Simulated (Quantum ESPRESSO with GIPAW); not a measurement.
# Solid-state NMR of CaH12Cl2O6 (Antarcticite) by GIPAW

Aim: the magnetic shielding of every site in CaH12Cl2O6 (Antarcticite).

Main program and level: Quantum ESPRESSO with GIPAW 8.0dev (patched build); DFT, PBEsol, plane-wave PAW (pslibrary 1.0.0 recipes), scalar-relativistic, GIPAW; a patched development version of the program.

### 1. Set-up

It takes space group P321 (No. 150, trigonal). The conventional cell has a = 7.876 Å, b = 7.876 Å, c = 3.954 Å, α = 90.00°, β = 90.00°, γ = 120.00°. Nearest to Ca lie 9 O at 2.43 to 2.59 Å. Nearest to Cl lie 3 H at 2.16 Å. Nearest to O lie 2 H at 0.99 Å and 1 Ca at 2.43 Å. O has 2 H at 0.99 Å and 2 Ca at 2.59 Å nearest. Nearest to H lie 1 O at 0.99 Å. Nearest to H lie 1 O at 0.99 Å. Farther neighbours and most contacts between anions are not listed.

The cell is an entry of the Crystallography Open Database; it need not be the form that is stable at ambient conditions.

This structure had its atoms relaxed beforehand (DFT, PBEsol, plane-wave PAW (pslibrary 1.0.0 recipes), Quantum ESPRESSO with GIPAW), starting from the database entry, since shieldings follow bond lengths closely.

### 2. Self-consistent run

GIPAW is a response on top of the ground state, so the wavefunctions come first. Their errors pass straight into the induced current, hence the tight threshold. No empty states are asked for: the response is solved without them. The mesh has a spacing of 0.32 Å⁻¹ at most. The PAW files were made with ld1.x from the pslibrary 1.0.0 recipes, with GIPAW reconstruction switched on.

The input, scf.in:

```
&control
  calculation = 'scf'
  prefix = 'x'
  outdir = './tmp/'
  pseudo_dir = './'
/
&system
  ibrav = 0
  nat = 21
  ntyp = 4
  ecutwfc = 55
  ecutrho = 330
  nbnd = 36
/
&electrons
  conv_thr = 1.0d-10
  mixing_beta = 0.7
  electron_maxstep = 100
/
ATOMIC_SPECIES
  Ca 40.078 Ca.pbesol-spn-kjpaw_psl.1.0.0-gipaw.UPF
  Cl 35.450 Cl.pbesol-n-kjpaw_psl.1.0.0-gipaw.UPF
  O 15.999 O.pbesol-n-kjpaw_psl.1.0.0-gipaw.UPF
  H 1.008 H.pbesol-kjpaw_psl.1.0.0-gipaw.UPF
CELL_PARAMETERS angstrom
  7.87600000 0.00000000 0.00000000
  -3.93800000 6.82081608 0.00000000
  0.00000000 0.00000000 3.95400000
ATOMIC_POSITIONS crystal
  Ca -0.00000000 -0.00000000 0.00000000
  Cl 0.33333333 0.66666667 0.61180608
  Cl 0.66666667 0.33333333 0.38819392
  O 0.69204403 0.69204403 -0.00000000
  O -0.00000000 0.30795597 0.00000000
  O 0.30795597 0.00000000 0.00000000
  O 0.21231527 0.21231527 0.50000000
  O 0.00000000 0.78768473 0.50000000
  O 0.78768473 0.00000000 0.50000000
  H 0.56622714 0.66809654 0.90153645
  H 0.33190346 0.89813060 0.90153645
  H 0.10186940 0.43377286 0.90153645
  H 0.66809654 0.56622714 0.09846355
  H 0.89813060 0.33190346 0.09846355
  H 0.43377286 0.10186940 0.09846355
  H 0.23138564 0.34616281 0.48228668
  H 0.65383719 0.88522283 0.48228668
  H 0.11477717 0.76861436 0.48228668
  H 0.34616281 0.23138564 0.51771332
  H 0.88522283 0.65383719 0.51771332
  H 0.76861436 0.11477717 0.51771332
K_POINTS automatic
  3 3 5 0 0 0
```

On the command line:

```bash
$ mpirun -np 4 pw.x -nk 4 -in scf.in > scf.out
```

The program printed:

```text
using ibrav=0 with symmetry is DISCOURAGED, use correct ibrav instead

     bravais-lattice index     =            0
     lattice parameter (alat)  =      14.8835  a.u.
     unit-cell volume          =    1433.4261 (a.u.)^3
     number of atoms/cell      =           21
     number of atomic types    =            4
     number of electrons       =        72.00
     number of Kohn-Sham states=           36
     kinetic-energy cutoff     =      55.0000  Ry
     charge density cutoff     =     330.0000  Ry
     scf convergence threshold =      1.0E-10
     mixing beta               =       0.7000
     number of iterations used =            8  plain     mixing
     Exchange-correlation= SLA-PW-PSX-PSC
                           (   1   4  10   8   0   0   0)
[...]
Ca               10.00    40.07800     Ca( 1.00)
     Cl                7.00    35.45000     Cl( 1.00)
     O                 6.00    15.99900     O ( 1.00)
     H                 1.00     1.00800     H ( 1.00)

      6 Sym. Ops. (no inversion) found
[...]
number of k points=    11
[...]
Dense  grid:   144991 G-vectors     FFT dimensions: (  90,  90,  45)

     Smooth grid:    79025 G-vectors     FFT dimensions: (  72,  72,  36)

     Check: negative core charge=   -0.000004

     Initial potential from superposition of free atoms

     starting charge      71.9952, renormalised to      72.0000
     Starting wfcs are   52 randomized atomic wfcs

     Self-consistent Calculation

     iteration #  1     ecut=    55.00 Ry     beta= 0.70
     Davidson diagonalization with overlap
     ethr =  1.00E-02,  avg # of iterations =  2.0

     total energy              =    -547.97163712 Ry
     estimated scf accuracy    <       2.55795317 Ry

     iteration #  2     ecut=    55.00 Ry     beta= 0.70
     Davidson diagonalization with overlap
     ethr =  3.55E-03,  avg # of iterations =  7.1

     total energy              =    -549.16083272 Ry
     estimated scf accuracy    <       1.57221038 Ry

     iteration #  3     ecut=    55.00 Ry     beta= 0.70
     Davidson diagonalization with overlap
     ethr =  2.18E-03,  avg # of iterations =  2.0

     total energy              =    -549.04784283 Ry
     estimated scf accuracy    <       0.35694383 Ry

[...]
total energy              =    -549.48412574 Ry
[...]
iteration # 22     ecut=    55.00 Ry     beta= 0.70
     Davidson diagonalization with overlap
     ethr =  8.67E-13,  avg # of iterations =  1.2

     total energy              =    -549.48412574 Ry
     estimated scf accuracy    <          5.2E-10 Ry

     iteration # 23     ecut=    55.00 Ry     beta= 0.70
     Davidson diagonalization with overlap
     ethr =  7.28E-13,  avg # of iterations =  4.7

     End of self-consistent calculation
     [one-electron energies left out]

!    total energy              =    -549.48412574 Ry
     total all-electron energy =     -4117.378219 Ry
     estimated scf accuracy    <          8.8E-12 Ry

     The total energy is the sum of the following terms:
     one-electron contribution =    -198.81862340 Ry
     hartree contribution      =     128.09972175 Ry
     xc contribution           =     -86.08293504 Ry
     ewald contribution        =    -190.95037082 Ry
     one-center paw contrib.   =    -201.73191822 Ry

     convergence has been achieved in  23 iterations
[...]
JOB DONE.
```

Run time: 2.1 min. Hardware: 4 MPI ranks of Intel Xeon Platinum 8259CL at 2.50GHz (Skylake/Cascade Lake), shared host; peak memory 1.2 GiB; 8.4 min of CPU time.

It converged in 23 cycles to an estimated accuracy of 9e-12 Ry, on 11 irreducible k-points.

### 3. Shieldings

The job finds the current that a weak uniform field induces (applied as a long wave, q_gipaw) and the field that this current makes at each nucleus. On atoms with p or d valence electrons much of the paramagnetic part arises close to the nucleus, where the PAW partial waves rebuild the true states. pawproj makes the reconstruction use the PAW data sets' own projectors.

The input, nmr.in:

```
&inputgipaw
  job = 'nmr'
  prefix = 'x'
  tmp_dir = './tmp/'
  restart_mode = 'from_scratch'
  verbosity = 'low'
  q_gipaw = 0.01
  spline_ps = .true.
  conv_threshold = 1.0d-11
  use_nmr_macroscopic_shape = .false.
  pawproj(1) = .true.
  pawproj(2) = .true.
  pawproj(3) = .true.
  pawproj(4) = .true.
/
```

On the command line:

```bash
$ mpirun -np 4 gipaw.x -in nmr.in > nmr.out
```

The program printed:

```text
[banner, memory and clock lines left out]
[a note of our patched build left out]

     Parallelizing q-star over 1 images

     IMPORTANT: XC functional enforced from input :
     Exchange-correlation= PBESOL
                           (   1   4  10   8   0   0   0)
     Any further DFT definition will be discarded
     Please, verify this is what you really want

     Check: negative core charge=   -0.000004
[...]
projs nearly linearly dependent: l=0  n1,n2= 1, 2  s=  0.99168239
[...]
projs nearly linearly dependent: l=0  n1,n2= 1, 2  s=  0.99970544
[...]
WARNING: some symmetry operations do not permute x, y and z, so the susceptibility and the shape term are
     wrong: all shieldings move alike (in wurtzite BN nosym gave 13 and 6 ppm more at 3 and 6 points an axis).
     Run pw.x with nosym, and raise the mesh until the susceptibility stays

     alpha_pv=     74.7518 eV

     spline_ps is .false., expect some extrapolation errors

     q-space interpolation up to    66.00 Rydberg

     GIPAW job: nmr
     NMR macroscopic correction: no
[...]
Computing the magnetic susceptibility     isolve=0    ethr=  0.1000E-10
     Starting from scratch
     k-point #    1 of    11      pool #  1    cpu time:       3.5
[...]
End of magnetic susceptibility calculation

     f-sum rule (1st term):
           -70.6046          0.0000          0.0000
             0.0000        -70.6046          0.0000
             0.0000          0.0000        -70.4566

     f-sum rule (2nd term):
            -1.4905          0.0000          0.0000
             0.0000         -1.4905          0.0000
             0.0000         -0.0000         -1.6423

     f-sum rule (should be   -72.0939):
           -72.0951          0.0000          0.0000
             0.0000        -72.0951          0.0000
             0.0000          0.0000        -72.0989

[... susceptibilities left out ...]
     Contributions to the NMR chemical shifts: -------------------------------

     Macroscopic shape contribution in ppm:                    0.00
             0.0000          0.0000          0.0000
             0.0000          0.0000          0.0000
             0.0000          0.0000          0.0000

     Core contribution in ppm:

     Atom  1  Ca  pos: (  0.000000  0.000000  0.000000)  core sigma:        1264.01
     Atom  2  Cl  pos: ( -0.000000  0.577350  0.307146)  core sigma:        1049.87
     Atom  3  Cl  pos: (  0.500000  0.288675  0.194886)  core sigma:        1049.87
     Atom  4  O   pos: (  0.346022  0.599328  0.000000)  core sigma:         270.50
     Atom  5  O   pos: ( -0.153978  0.266698  0.000000)  core sigma:         270.50
     Atom  6  O   pos: (  0.307956  0.000000  0.000000)  core sigma:         270.50
     Atom  7  O   pos: (  0.106158  0.183870  0.251016)  core sigma:         270.50
     Atom  8  O   pos: ( -0.393842  0.682155  0.251016)  core sigma:         270.50
     Atom  9  O   pos: (  0.787685  0.000000  0.251016)  core sigma:         270.50
     Atom 10  H   pos: (  0.232179  0.578589  0.452600)  core sigma:           0.00
     Atom 11  H   pos: ( -0.117162  0.777804  0.452600)  core sigma:           0.00
     Atom 12  H   pos: ( -0.115017  0.375658  0.452600)  core sigma:           0.00
     Atom 13  H   pos: (  0.384983  0.490367  0.049432)  core sigma:           0.00
     Atom 14  H   pos: (  0.732179  0.287437  0.049432)  core sigma:           0.00
     Atom 15  H   pos: (  0.382838  0.088221  0.049432)  core sigma:           0.00
     Atom 16  H   pos: (  0.058304  0.299786  0.242123)  core sigma:           0.00
     Atom 17  H   pos: (  0.211226  0.766625  0.242123)  core sigma:           0.00
     Atom 18  H   pos: ( -0.269530  0.665640  0.242123)  core sigma:           0.00
     Atom 19  H   pos: (  0.230470  0.200386  0.259908)  core sigma:           0.00
     Atom 20  H   pos: (  0.558304  0.566240  0.259908)  core sigma:           0.00
     Atom 21  H   pos: (  0.711226  0.099400  0.259908)  core sigma:           0.00

     Bare contribution in ppm:

     Atom  1  Ca  pos: (  0.000000  0.000000  0.000000)  bare sigma:         109.13
[...]
Atom  2  Cl  pos: ( -0.000000  0.577350  0.307146)  bare sigma:          74.84
[...]
Atom  3  Cl  pos: (  0.500000  0.288675  0.194886)  bare sigma:          74.84
[...]
Atom  4  O   pos: (  0.346022  0.599328  0.000000)  bare sigma:          61.15
[...]
Atom  5  O   pos: ( -0.153978  0.266698  0.000000)  bare sigma:          61.15
[...]
Atom  6  O   pos: (  0.307956  0.000000  0.000000)  bare sigma:          61.15
[...]
Atom  7  O   pos: (  0.106158  0.183870  0.251016)  bare sigma:          62.74
[...]
Atom  8  O   pos: ( -0.393842  0.682155  0.251016)  bare sigma:          62.74
[...]
Atom  9  O   pos: (  0.787685  0.000000  0.251016)  bare sigma:          62.74
[...]
Atom 10  H   pos: (  0.232179  0.578589  0.452600)  bare sigma:          15.41
[...]
Atom 11  H   pos: ( -0.117162  0.777804  0.452600)  bare sigma:          15.41
[...]
Atom 20  H   pos: (  0.558304  0.566240  0.259908)  para_oo sigma:           0.00
[...]
Atom 21  H   pos: (  0.711226  0.099400  0.259908)  para_oo sigma:           0.00
[...]
Paramagnetic US L_R Q_R contribution in ppm:

     Atom  1  Ca  pos: (  0.000000  0.000000  0.000000)  para_lq sigma:         273.37
[...]
Atom  2  Cl  pos: ( -0.000000  0.577350  0.307146)  para_lq sigma:         151.51
[...]
Atom  3  Cl  pos: (  0.500000  0.288675  0.194886)  para_lq sigma:         151.51
[...]
Atom  4  O   pos: (  0.346022  0.599328  0.000000)  para_lq sigma:        -203.19
[...]
Atom  5  O   pos: ( -0.153978  0.266698  0.000000)  para_lq sigma:        -203.19
[...]
Atom  6  O   pos: (  0.307956  0.000000  0.000000)  para_lq sigma:        -203.19
[...]
Atom  7  O   pos: (  0.106158  0.183870  0.251016)  para_lq sigma:        -202.32
[...]
Atom  8  O   pos: ( -0.393842  0.682155  0.251016)  para_lq sigma:        -202.32
[...]
Atom  9  O   pos: (  0.787685  0.000000  0.251016)  para_lq sigma:        -202.32
[...]
Atom 10  H   pos: (  0.232179  0.578589  0.452600)  para_lq sigma:           0.00
[...]
Atom 11  H   pos: ( -0.117162  0.777804  0.452600)  para_lq sigma:           0.00
[...]
Atom 12  H   pos: ( -0.115017  0.375658  0.452600)  para_lq sigma:           0.00
[...]
Atom 13  H   pos: (  0.384983  0.490367  0.049432)  para_lq sigma:           0.00
[...]
Atom 14  H   pos: (  0.732179  0.287437  0.049432)  para_lq sigma:           0.00
[...]
Atom 15  H   pos: (  0.382838  0.088221  0.049432)  para_lq sigma:           0.00
[...]
Atom 16  H   pos: (  0.058304  0.299786  0.242123)  para_lq sigma:           0.00
[...]
Atom 17  H   pos: (  0.211226  0.766625  0.242123)  para_lq sigma:           0.00
[...]
Atom 18  H   pos: ( -0.269530  0.665640  0.242123)  para_lq sigma:           0.00
[...]
Atom 19  H   pos: (  0.230470  0.200386  0.259908)  para_lq sigma:           0.00
[...]
Atom 20  H   pos: (  0.558304  0.566240  0.259908)  para_lq sigma:           0.00
[...]
Atom 21  H   pos: (  0.711226  0.099400  0.259908)  para_lq sigma:           0.00
[...]
Total NMR chemical shifts in ppm: ---------------------------------------
     (adopting the Simpson convention for anisotropy and asymmetry)-----------

     Atom  1  Ca  pos: (  0.000000  0.000000  0.000000)  Total sigma:        1134.10
          1139.3622          0.0000         -0.0000
            -0.0000       1139.3622          0.0000
             0.0000          0.0000       1123.5884

     Ca      1    anisotropy:    -15.77    eta:    0.0000
[...]
Atom  2  Cl  pos: ( -0.000000  0.577350  0.307146)  Total sigma:         853.71
           872.6316          5.9964          0.0000
            -5.9964        872.6316         -0.0000
             0.0000         -0.0000        815.8556

     Cl      2    anisotropy:    -56.78    eta:    0.0000
[...]
Atom  3  Cl  pos: (  0.500000  0.288675  0.194886)  Total sigma:         853.71
[... its tensor is left out ...]
     Atom  4  O   pos: (  0.346022  0.599328  0.000000)  Total sigma:         217.94
           225.2323         -7.4996         15.6242
            -7.4996        216.5725         -9.0206
            14.0030         -8.0847        212.0021

     O       4    anisotropy:     33.11    eta:    0.4842
[...]
Atom  5  O   pos: ( -0.153978  0.266698  0.000000)  Total sigma:         217.94
[... its tensor is left out ...]
     Atom  6  O   pos: (  0.307956  0.000000  0.000000)  Total sigma:         217.94
[... its tensor is left out ...]
     Atom  7  O   pos: (  0.106158  0.183870  0.251016)  Total sigma:         224.12
           234.7161         -6.8520          1.7769
            -6.8520        226.8040         -1.0259
             8.6373         -4.9868        210.8253

     O       7    anisotropy:     23.70    eta:    0.8396
[...]
Atom  8  O   pos: ( -0.393842  0.682155  0.251016)  Total sigma:         224.12
[... its tensor is left out ...]
     Atom  9  O   pos: (  0.787685  0.000000  0.251016)  Total sigma:         224.12
[... its tensor is left out ...]
     Atom 10  H   pos: (  0.232179  0.578589  0.452600)  Total sigma:          16.37
            28.7443          1.3323         11.6487
             2.7781          7.7160          0.2718
            11.1560         -0.4935         12.6445

     H      10    anisotropy:     27.60    eta:    0.1226
[...]
Atom 11  H   pos: ( -0.117162  0.777804  0.452600)  Total sigma:          16.37
[... its tensor is left out ...]
     Atom 12  H   pos: ( -0.115017  0.375658  0.452600)  Total sigma:          16.37
[... its tensor is left out ...]
     Atom 13  H   pos: (  0.384983  0.490367  0.049432)  Total sigma:          16.37
[... its tensor is left out ...]
     Atom 14  H   pos: (  0.732179  0.287437  0.049432)  Total sigma:          16.37
[... its tensor is left out ...]
     Atom 15  H   pos: (  0.382838  0.088221  0.049432)  Total sigma:          16.37
[... its tensor is left out ...]
     Atom 16  H   pos: (  0.058304  0.299786  0.242123)  Total sigma:          17.04
            13.4113         -6.9971          0.1912
            -8.8861         29.1181          0.7417
             0.3428          0.3343          8.5856

     H      16    anisotropy:     23.10    eta:    0.1147
[...]
Atom 17  H   pos: (  0.211226  0.766625  0.242123)  Total sigma:          17.04
[... its tensor is left out ...]
     Atom 18  H   pos: ( -0.269530  0.665640  0.242123)  Total sigma:          17.04
[... its tensor is left out ...]
     Atom 19  H   pos: (  0.230470  0.200386  0.259908)  Total sigma:          17.04
[... its tensor is left out ...]
     Atom 20  H   pos: (  0.558304  0.566240  0.259908)  Total sigma:          17.04
[... its tensor is left out ...]
     Atom 21  H   pos: (  0.711226  0.099400  0.259908)  Total sigma:          17.04
[... its tensor is left out ...]
```

It took 13 min on 4 MPI ranks; peak memory 0.7 GiB; 51 min of CPU time.

The f-sum rule is met to 0.0050 of 72.1 (0.007 %). Converged shieldings require that this miss be small, but a small miss does not prove them. gipaw.x warns that with these symmetry operations the susceptibility and the shape term are unreliable; the other terms are not touched.

From the symmetric part of each tensor, with principal values σ11 ≤ σ22 ≤ σ33: σ_iso is their mean, the span is σ33 − σ11 and the skew 3(σ_iso − σ22)/span. (gipaw.x prints an anisotropy in another convention.)

| site | atom no. | atoms in cell | σ_iso (ppm) | span (ppm) | skew |
| --- | --- | --- | --- | --- | --- |
| Ca | 1 | 1 | 1134 | 16 | -1.00 |
| Cl | 2 | 2 | 853.7 | 56.8 | -1.00 |
| O(1) | 4 | 3 | 217.9 | 38.5 | 0.44 |
| O(2) | 7 | 3 | 224.1 | 30.3 | 0.13 |
| H(1) | 10 | 6 | 16.37 | 28.73 | 0.84 |
| H(2) | 16 | 6 | 17.04 | 23.99 | 0.85 |

The macroscopic shape term is switched off. For a spherical sample the valence susceptibility of this run would add about 8 ppm to every site, a rough estimate, since the susceptibility converges slowly and lacks part of the PAW terms, above all in hexagonal and trigonal cells. Differences within the crystal don't depend on it, but shieldings of different compounds can't be compared to better than a few ppm without it.

An axis of order three or more runs through Ca and Cl, so two principal values coincide and the skew is ±1. In this run the largest span is that of Cl (site symmetry 3), with principal values 815.9, 872.6 and 872.6 ppm. On H(1) the most shielded direction lies 7° off its short bond to O. On H(2) the most shielded direction lies 5° off its short bond to O.

How the isotropic values are made up (ppm). The core part is that of the free atom's core; bare is the current of the smooth valence states; the last two are what the PAW spheres add to the diamagnetic and the paramagnetic current:

| site | core | bare | reconstruction, dia | reconstruction, para |
| --- | --- | --- | --- | --- |
| Ca | 1264.0 | 109.1 | -3.5 | -235.5 |
| Cl | 1049.9 | 74.8 | -8.0 | -263.0 |
| O(1) | 270.5 | 61.1 | 18.1 | -131.9 |
| O(2) | 270.5 | 62.7 | 18.0 | -127.2 |
| H(1) | 0.0 | 15.4 | 1.0 | 0.0 |
| H(2) | 0.0 | 16.1 | 1.0 | 0.0 |

35Cl, 17O and 43Ca also have a quadrupolar coupling here. It is not given: on PAW files the efg job of this gipaw.x leaves out the augmentation charge of neighbouring atoms and can miss by tens of per cent.

(Continued in part 2 of 2.)

[Banner, clock, file and message-heading lines were taken out of the pw.x and gipaw.x logs.]

[Logs are printed without paths, hosts, clocks, repeated set-up lines and the standing remarks that a program may print on its own settings, such as how far it seeks lower states.]

[Hosts, paths, dates, database ids (printed as entryN), source tags and the programs' standing remarks are cut or masked in the printed files.]

[Where no reference line passes its bar on scatter, no shift is given, so a measured shift of this compound may stand uncompared.]
